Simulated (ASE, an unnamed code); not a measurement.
# How settings change the result for rock-salt NiO, an end member of the MnO–NiO series (512 atoms), part 3 of 3

Aim: see how far forces, energy and pressure of rock-salt NiO, an end member of the MnO–NiO series (512 atoms) move when the settings change, and what each change costs. A setting counts as converged where the r.m.s. difference of forces stays under 1 % of the r.m.s. force.

unnamed code; Kohn-Sham DFT, PBE, PAW (set soft_2), plane waves.

The cell: 256 Ni and 256 O. Without a Hubbard term or exact exchange, open shells on Ni are likely too delocalised. Only the Γ point is sampled, in a cell whose shortest periodic width is 17 Å.

So far. Step 6 (Functional LDA): Forces differ from the reference by 95 meV/Å r.m.s., 47 % of their size; the pressure by -21 GPa. The magnetic state differs (moment 3.7 against -16.0 μB), so this needn't be the setting's effect alone. Step 7 (Cutoff 200 eV): Forces differ from the reference by 309 meV/Å r.m.s., 152 % of their size; the energy by +10014 meV/atom and the pressure by -35 GPa. The magnetic state differs (moment 4.2 against -16.0 μB), so this needn't be the setting's effect alone.

### 9. What the reference run shows (continued)

The levels nearest the highest filled one (over half full), pooled over k-points and spins:

```csv
level less the highest filled one (eV),occupation
-0.114,1
-0.0924,0.999
-0.0595,0.996
-0.0534,0.995
-0.0047,0.964
0,0.957
0.148,0.056
0.172,0.022
0.210,0.005
0.238,0.002
0.246,0.001
0.250,0.001
```

Mean intrinsic-atomic-orbital charges: Ni +1.02, O -1.02 e. The cell holds a total moment of -16.0 μB, from site moments of up to 1.5 μB that point both ways; no search proves this magnetic order the lowest. Within 0.4 eV of the Fermi level the largest share is Ni d (69 % of the projected weight).

### 10. Structure statistics

Bonds and neighbours are counted at the geometry of the runs.

Density 6.81 g/cm³, 9.110 Å³ an atom.

Pair distribution functions g(r), in bins of 0.1 Å:

```csv
r (Å),total,Ni-Ni,Ni-O,O-O
1.95,0.00,0.00,0.00,0.00
2.05,6.62,0.00,13.20,0.00
2.15,3.36,0.00,6.71,0.00
2.25,0.00,0.00,0.00,0.00
2.35,0.00,0.00,0.00,0.00
2.45,0.00,0.00,0.00,0.00
2.55,0.00,0.00,0.00,0.00
2.65,0.00,0.00,0.00,0.00
2.75,0.00,0.00,0.00,0.00
2.85,0.25,0.45,0.00,0.53
2.95,9.32,18.60,0.00,18.60
3.05,0.41,0.87,0.00,0.77
3.15,0.00,0.00,0.00,0.00
3.25,0.00,0.00,0.00,0.00
3.35,0.00,0.00,0.00,0.00
3.45,0.00,0.00,0.00,0.00
3.55,1.15,0.00,2.30,0.00
3.65,3.27,0.00,6.55,0.00
3.75,0.01,0.00,0.01,0.00
3.85,0.00,0.00,0.00,0.00
3.95,0.00,0.00,0.00,0.00
4.05,0.01,0.01,0.00,0.03
4.15,1.98,4.00,0.00,3.94
4.25,0.50,0.98,0.00,1.02
4.35,0.00,0.00,0.00,0.00
4.45,0.00,0.00,0.00,0.00
4.55,0.05,0.00,0.09,0.00
4.65,6.84,0.00,13.70,0.00
4.75,1.09,0.00,2.18,0.00
4.85,0.00,0.00,0.00,0.00
4.95,0.00,0.00,0.00,0.00
5.05,1.91,3.78,0.00,3.85
5.15,4.74,9.51,0.00,9.43
5.25,0.00,0.00,0.00,0.01
5.35,0.00,0.00,0.00,0.00
5.45,0.00,0.00,0.00,0.00
5.55,0.00,0.00,0.00,0.00
5.65,0.00,0.00,0.00,0.00
5.75,0.00,0.00,0.00,0.00
5.85,1.01,2.04,0.00,2.00
5.95,1.48,2.94,0.00,2.98
6.05,0.00,0.00,0.00,0.00
6.15,0.05,0.00,0.11,0.00
6.25,4.94,0.00,9.87,0.00
```

Bonds by pair of elements; cutoffs follow the first minimum of g(r), held within bounds set by covalent radii, and pairs that aren't listed don't count as bonded:

```csv
pair A-B,cutoff (Å),bonds,mean length (Å),spread (Å),shortest (Å),B about A,A about B
Ni-O,2.52,1536,2.09,0.027,2.00,6,6
```

How many atoms have how many bonded neighbours:

```csv
element,mean,6
Ni,6,256
O,6,256
```

Bond angles, per cent of each kind in bins of 5°:

```csv
angle (°),O-Ni-O,Ni-O-Ni
85–90,39.9,39.8
90–95,40.1,40.2
95–100,0.0,0.0
100–105,0.0,0.0
105–110,0.0,0.0
110–115,0.0,0.0
115–120,0.0,0.0
120–125,0.0,0.0
125–130,0.0,0.0
130–135,0.0,0.0
135–140,0.0,0.0
140–145,0.0,0.0
145–150,0.0,0.0
150–155,0.0,0.0
155–160,0.0,0.0
160–165,0.0,0.0
165–170,0.0,0.0
170–175,0.0,0.0
175–180,20.0,20.0
```

Bond angles (no mean is given where the spread exceeds 20°):

```csv
angle,count,mean (°),spread (°)
O-Ni-O,3840,-,-
Ni-O-Ni,3840,-,-
```

First main peaks of g(r), for some of the pairs, lie near 2.95 Å (Ni-Ni), 2.09 Å (Ni-O) and 2.95 Å (O-O). With the cutoffs above, all Ni atoms have 6 and all O atoms have 6 bonded neighbours.

A closer look about O108, whose charge lies farthest from its element's mean: 13 atoms, nearest first, numbered in the order of the input, with positions taken from that point.

```csv
atom,x,y,z,distance (Å),bonds,intrinsic-atomic-orbital charge (e),moment (μB),Fx,Fy,Fz (eV/Å)
O108,0.00,0.00,0.00,0.00,6,-1.07,0.08,-0.03,-0.01,0.13
Ni111,0.05,0.00,-2.07,2.07,6,1.05,-1.51,-0.35,-0.03,-0.20
Ni119,0.01,-0.03,2.08,2.08,6,1.04,-1.47,0.02,0.34,-0.08
Ni13,0.02,2.09,0.00,2.09,6,1.01,1.39,-0.19,-0.04,-0.02
Ni109,0.01,-2.09,-0.01,2.09,6,1.01,1.43,-0.14,-0.30,-0.23
Ni107,-2.09,-0.01,-0.01,2.09,6,1.04,1.48,-0.05,-0.02,-0.07
Ni235,2.09,-0.02,-0.01,2.09,6,1.01,1.38,0.32,-0.01,0.21
O14,-2.08,2.07,0.02,2.94,6,-1.03,0.20,0.10,-0.06,-0.09
O18,0.02,2.08,2.09,2.95,6,-0.99,-0.01,-0.02,-0.13,0.02
O238,2.11,-2.07,0.00,2.95,6,-1.03,0.19,-0.06,-0.09,0.08
O112,-2.09,-0.05,-2.09,2.96,6,-1.01,0.11,-0.03,0.26,-0.07
O106,0.00,-2.09,-2.09,2.96,6,-1.04,0.01,0.20,0.11,0.16
O240,2.11,0.00,-2.08,2.96,6,-1.05,0.00,-0.04,0.04,-0.04
```

The column of bonds counts only the pairs Ni-O within 2.52 Å; other neighbours, such as metal atoms beside each other in a compound, aren't counted, and periodic images can show an atom twice.

### 11. Outcome

* free energy per atom: -3202.9020 eV/atom
* density: 6.808 g/cm³
* pressure: 4.556 GPa
* r.m.s. force component: 0.2031 eV/Å
* wall time of the 6 DFT runs: 24 min

In words: Changes of model move the forces as follows: dispersion D3(BJ)+ATM (1.5 %). No finished run tests a higher cutoff or a denser k-mesh on its own, so convergence there is open, and in a cell without a clear gap sampling can be the largest error. Cutoff 200 eV (152 %) changed the magnetic state too, but an energy error of 10014 meV/atom shows a basis that is too small in any case. Cutoff 500 eV (5.3 %), functional RPBE (7.2 %) and functional LDA (47 %) can't be judged, since the magnetic state or the way of reaching it differed too.

4 levels are partly filled, by over 2 % (at Γ alone): no clear gap opens at this level. The cell holds a total moment of -16.0 μB, from site moments of up to 1.5 μB that point both ways; no search proves this magnetic order the lowest. With the cutoffs above, all Ni atoms have 6 and all O atoms have 6 bonded neighbours.

What to keep in mind: The geometry was built by rule, was displaced at random and isn't relaxed at this level: its force components are 0.20 eV/Å r.m.s. The run was spin polarised, started with 122 moments up and 134 down in a pattern of our own, ending at -16.0 μB in the cell; that starting order needn't be the real material's, and it bears on forces, charges and levels. The pressure of 4.6 GPa shows the cell to be compressed for this functional.

Wall times in the study that this comes from, which may hold more runs than are used here (unnamed code, NiO, 512 atoms, k-mesh 1×1×1), all on 1 × NVIDIA GB200 with 32 threads of Arm Neoverse V2, shared host:

| run | level | cutoff | wall time |
| --- | --- | --- | --- |
| SCF and DOS | PBE, spin-polarised | 420 eV | 55 s |
| SCF and DOS | PBE+D3(BJ), spin-polarised | 420 eV | 56 s |
| SCF and DOS | RPBE, spin-polarised | 420 eV | 57 s |
| SCF and DOS | PBE, spin-polarised | 500 eV | 60 s |
| SCF and DOS | LDA, spin-polarised | 420 eV | 12 min |
| SCF and DOS (altered settings) | PBE, spin-polarised | 200 eV | 8.3 min |

[Logs are printed without paths, hosts, clocks, repeated set-up lines and the standing remarks that a program may print on its own settings, such as how far it seeks lower states.]

[Hosts, paths, dates, database ids (printed as entryN), source tags and the programs' standing remarks are cut or masked in the printed files.]
